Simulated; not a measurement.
Entries from a set of simulations; values are calculated unless marked as measured.

```xyz
8
Lattice="4.318 0.000 0.000 -2.159 3.739 0.000 0.000 0.000 58.206" Properties=species:S:1:pos:R:3 subject="The In2Te2 bilayer (AB) between two gates" method="plane-wave DFT, PBE-D3(BJ), built-in PAW (and 1 further level or step)" program="unnamed code" settings_of_one_run="cutoff 420 eV, 18×18×1 k-mesh, Fermi-Dirac occupations, smearing width 0.02585 eV, 2 layers, stack In2Te2 bilayer (AB), gates two, opposite, displacement field 0, PAW set soft 2, distance from the layer to a gate 5 Å" cost="9 runs, 49 min in all on 4 threads of Arm Neoverse V1, shared host (the runs of this entry)" notes="The program’s warnings: xc potential rough in thin density. Spin-orbit coupling is left out, which matters for the bands of elements this heavy." gap_with_uncharged_gates="0.983 eV" electrostatic_distance_between_the_gates="8.60 Å" geometric_distance_between_the_gates="24.3 Å" gap_at_3p62_v_nm="0.937 eV"
Te    0.000    2.493   21.950
In    0.000    0.000   23.352
In    0.000    0.000   26.141
Te    0.000    2.493   27.539
Te    2.159    1.246   30.661
In    0.000    2.493   32.065
In    0.000    2.493   34.853
Te    2.159    1.246   36.256
```

[Logs are printed without paths, hosts, clocks, repeated set-up lines and the standing remarks that a program may print on its own settings, such as how far it seeks lower states.]

[Hosts, paths, dates, database ids (printed as entryN), source tags and the programs' standing remarks are cut or masked in the printed files.]

[Maps of the electrostatic potential energy from the program leave out the sawtooth potential of an applied field or a dipole correction, so their vacuum need not be flat; planar profiles and work functions include it.]
